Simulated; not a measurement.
# Band gap of InSe/InSe/InSe (GaSe type multilayer) from density functionals to GW, part 2 of 2

What gap does each level of theory give for InSe/InSe/InSe (GaSe type multilayer), and in what time?

Density functionals, hybrids and G0W0, plane waves, PAW. Known limits of the many-body steps: finite bands, screening cutoff and k mesh; no spin-orbit coupling in G0W0; d shells not analysed; screening cutoff under 40 eV in some runs.

So far. Step 3 (PBEsol+SOC on the 6×6×1 mesh): Over mesh and listed points the gap is 0.894 eV, from k = (0.100, 0.000, 0.000) to k = Γ. The least direct gap found is 0.965 eV, at k = Γ. On the 6×6×1 mesh alone the same run gives 0.965 eV, so that mesh misses an edge of PBEsol+SOC: 0.965 − 0.894 = +0.071 eV. PBEsol+SOC against PBEsol: 0.894 − 0.910 = −0.016 eV, with the same mesh, set of files (read in its fully relativistic form for the spin-orbit run) and cutoff, and both edges at the same k points.

## 5. G0W0@PBEsol, 6×6×1 mesh, 1197 empty bands, screening to 70 eV

G0W0 replaces the xc potential by a self-energy built once from the orbitals of the start. Levels are corrected in the window of bands that the input names, at points of the mesh.

This step: G0W0 on PBEsol, plane waves, PAW.

input.yaml

```yaml
crystal:
  lattice:
    - [3.9546242821, 0.0, 0.0]
    - [-1.9773121411, 3.4248050907, 0.0]
    - [0.0, 0.0, 66.5]
  atoms:
    - { symbol: In, position: [0.3333333333, 0.6666666667, 0.3980441747] }
    - { symbol: In, position: [0.3333333333, 0.6666666667, 0.3566614305] }
    - { symbol: Se, position: [0.6666666667, 0.3333333333, 0.4174935535] }
    - { symbol: Se, position: [0.6666666667, 0.3333333333, 0.3371525813] }
    - { symbol: In, position: [0.6666666667, 0.3333333333, 0.5206742294] }
    - { symbol: In, position: [0.6666666667, 0.3333333333, 0.4793257706] }
    - { symbol: Se, position: [0.3333333333, 0.6666666667, 0.540106907] }
    - { symbol: Se, position: [0.3333333333, 0.6666666667, 0.459893093] }
    - { symbol: In, position: [0.3333333333, 0.6666666667, 0.6433385695] }
    - { symbol: In, position: [0.3333333333, 0.6666666667, 0.6019558253] }
    - { symbol: Se, position: [0.6666666667, 0.3333333333, 0.6628474187] }
    - { symbol: Se, position: [0.6666666667, 0.3333333333, 0.5825064465] }
  periodic: [true, true, false]
kpoints:
  mp_grid: { grid: [6, 6, 1] }
hamiltonian:
  xc: pbesol
scf:
  occupations: { method: fixed }
  convergence: { dr2_threshold: 1.0e-10 }
gw:
  n_empty_bands: 1197
  ecut_chi: 70.0
  qp_bands: [v4, c4]
  qp_kpoints: band_edges
  screening: { model: contour_deformation }
```

Launch:

```
$ dft run input.yaml --threads 3 --pin off --max-ram 92160MiB --backend cuda --events-out ev --progress --plain --runs-dir out --devices 1 --max-vram 13GiB
```

Numbers of over 12 decimals in the logs are rounded to 6 here.

Output:

```text
GPUs: using 1 of 1 available (devices: 1).
[...]
GPU FFT provider: cuFFT
GPU libraries: cuBLAS 13.8.2, cuFFT 12.4.0, cuSOLVER 12.3.4
Crystal: 12 atoms, lattice volume = 900.664 Å³
Basis set: ecut = 420 eV, 17827 PW (Γ)
Bands: 105, of which v1, the nominal top of the filled ones, is band 87 counted from 1 (86 counted from 0)
Symmetry: 12 space group operations
[...]
k-points: 7 of 36 (time reversal used)
[...]
1    84     -6.5156   -17.9766     1.8255   -15.7449  0.7487    -6.9257    -6.9218  root
[...]
6    88     -3.8818    -6.8203    -3.2111   -10.2970  0.7825    -3.6150    -3.6163  root
     6    89     -3.6114    -7.0845    -3.2357   -10.6265  0.7748    -3.3028    -3.3051  root
     6    90     -3.3268    -7.4822    -3.3097   -11.1125  0.7711    -3.0034    -3.0063  root
     6    91     -2.8354    -9.7659    -3.7072   -14.0733  0.7664    -2.2250    -2.2351  root
[key lines of the parts left out:]
SCF converged after 15 iterations
Free energy (F): -65703.332120 eV
Fermi energy:    -5.553932 eV
```

Wall time 3.9 min (1 × NVIDIA H100 80GB HBM3 (shared by 6 runs) with 3 threads of AMD EPYC 7R13 (Zen 3), shared host); peak memory 6.4 GiB; 5.9 min of CPU time.

Numbers from this step:

| Property | Result |
| --- | --- |
| bands summed | 1284 |
| plane waves in the screening matrix | 1237 |
| G0W0 gap over the corrected points | 1.610 eV |
| k of the valence top | 0, 0, 0 |
| k of the conduction bottom | 0, 0, 0 |
| starting gap on the mesh | 0.9948 eV |
| Z at the valence top | 0.7585 |
| Z at the conduction bottom | 0.7801 |
| least direct G0W0 gap over the corrected points | 1.610 eV |

Over 6 of 7 irreducible mesh points the G0W0 gap is 1.610 eV, direct, at k = Γ. The PBEsol gap of this run on the mesh is 0.995 eV. Other states bound it: the two that bound the G0W0 gap lie 0.998 eV apart in PBEsol, so state for state the correction is 1.610 − 0.998 = +0.612 eV, while gap against gap it is 1.610 − 0.995 = +0.615 eV. The program marks 1 of the 48 corrected levels as in doubt (Σc rises), neither edge state among them.

## 6. The ladder

Each gap is the least one over the points named; times are wall times on shared hosts, not benchmarks. A G0W0 time includes the run's own self-consistent start. Runs with listed points see these and the mesh alone, so an edge that moves elsewhere is missed. Rows marked * are further runs, not shown as steps, whose inputs differ from the G0W0 step on the same start in the columns given; solver thresholds can differ too.

```csv
level,mesh,"files, cutoff","bands summed, screening",points,gap (eV),valence top,conduction bottom,least direct gap (eV),time
PBEsol,6×6×1,"soft_2 PAW, 420 eV",-,mesh and path,0.910,"(0.100, 0.000, 0.000)",Γ,0.998,13 s
PBEsol+SOC,6×6×1,"soft_2 PAW, 420 eV",-,mesh and listed points,0.894,"(0.100, 0.000, 0.000)",Γ,0.965,15 s
HSE06,6×6×1,"soft_2 PAW, 420 eV",-,mesh and listed points,1.739,"(0.100, 0.000, 0.000)",Γ,1.784,2.9 min
G0W0@PBEsol*,6×6×1,"soft_2 PAW, 420 eV","566, 38 eV",6 of 7 irreducible mesh points,1.588,Γ,Γ,1.588,86 s
G0W0@PBEsol,6×6×1,"soft_2 PAW, 420 eV","1284, 70 eV",6 of 7 irreducible mesh points,1.610,Γ,Γ,1.610,3.9 min
```

## 7. Outcome

- PBEsol, over mesh and path: 0.910 eV
- PBEsol+SOC, over mesh and listed points: 0.894 eV
- HSE06, over mesh and listed points: 1.739 eV
- G0W0@PBEsol (1284 bands, 6×6×1), over 6 of 7 irreducible mesh points: 1.610 eV
- known limits: finite bands, screening cutoff and k mesh; no spin-orbit coupling in G0W0; d shells not analysed; screening cutoff under 40 eV in some runs

What this shows: The rows run from 0.894 eV (PBEsol+SOC) to 1.739 eV (HSE06). They differ in bands and screening cutoff of G0W0 and the points over which the gap was sought as well as in level, so only pairs that share these are like for like. PBEsol+SOC against PBEsol: 0.894 − 0.910 = −0.016 eV, with the same mesh, set of files (read in its fully relativistic form for the spin-orbit run) and cutoff, and both edges at the same k points. The spin-orbit run sees mesh and listed points alone, so its gap is an upper bound: the coupling can move an edge off these points, the more so as this crystal has no centre of inversion, and the change over the zone, its sign included where it is small, is not known. HSE06 against PBEsol: 1.739 − 0.910 = +0.829 eV, with the same mesh, files and cutoff, and both edges at the same k points. G0W0@PBEsol (1284 bands, 6×6×1) moves the gap of its own start on the mesh by 1.610 − 0.995 = +0.615 eV, with other states at the edges (they lie 0.998 eV apart at the start). Over mesh and path, PBEsol puts the valence top at k = (0.100, 0.000, 0.000), where no G0W0 correction was computed. The G0W0 gap over the whole zone is therefore not known from this run; at its settings it can only be equal to or under the 1.610 eV found, and no correction is carried over from another point. For the start itself the gap is 0.910 eV over mesh and path and 0.995 eV on the mesh of the G0W0 run. What spin-orbit coupling does to the G0W0 levels was not computed, so no sum with the G0W0 gap is formed. For G0W0@PBEsol: from 566 bands and 38 eV to 1284 bands and 70 eV the gap moves by 1.610 − 1.588 = +0.022 eV; bands and screening cutoff rise together, so their parts are not told apart. Two runs can't test a law of convergence, so the limit is not known. For G0W0@PBEsol (1284 bands, 6×6×1): the program marks 1 of the 48 corrected levels as in doubt (Σc rises), neither edge state among them. The G0W0 runs are scalar-relativistic. One-shot GW is known to converge slowly in bands for compounds with shallow d shells. The cell holds In; the filling of the d shell and its place against the gap were not analysed here. No pair of G0W0 runs that differ in the mesh alone is shown (6×6×1 is a supercell whose nearest images lie 24 Å apart), so the error from the mesh is not known here. G0W0 is shown with one set of atomic data (soft_2 PAW), so the error from the files is not known here. A screening cutoff under 40 eV is crude: G0W0@PBEsol with 566 bands at 38 eV.

[Paths, hosts, dates, memory and timing lines, banners, echoed tables and standing remarks are left out of the program output.]

[Logs are printed without paths, hosts, clocks, repeated set-up lines and the standing remarks that a program may print on its own settings, such as how far it seeks lower states.]

[Runs of the session that timed out or met a known fault of the program may be left out.]

[Cells called generated may have been cut or substituted from an entry of the Crystallography Open Database or the Materials Project.]

[Hosts, paths, dates, database ids (printed as entryN), source tags and the programs' standing remarks are cut or masked in the printed files.]
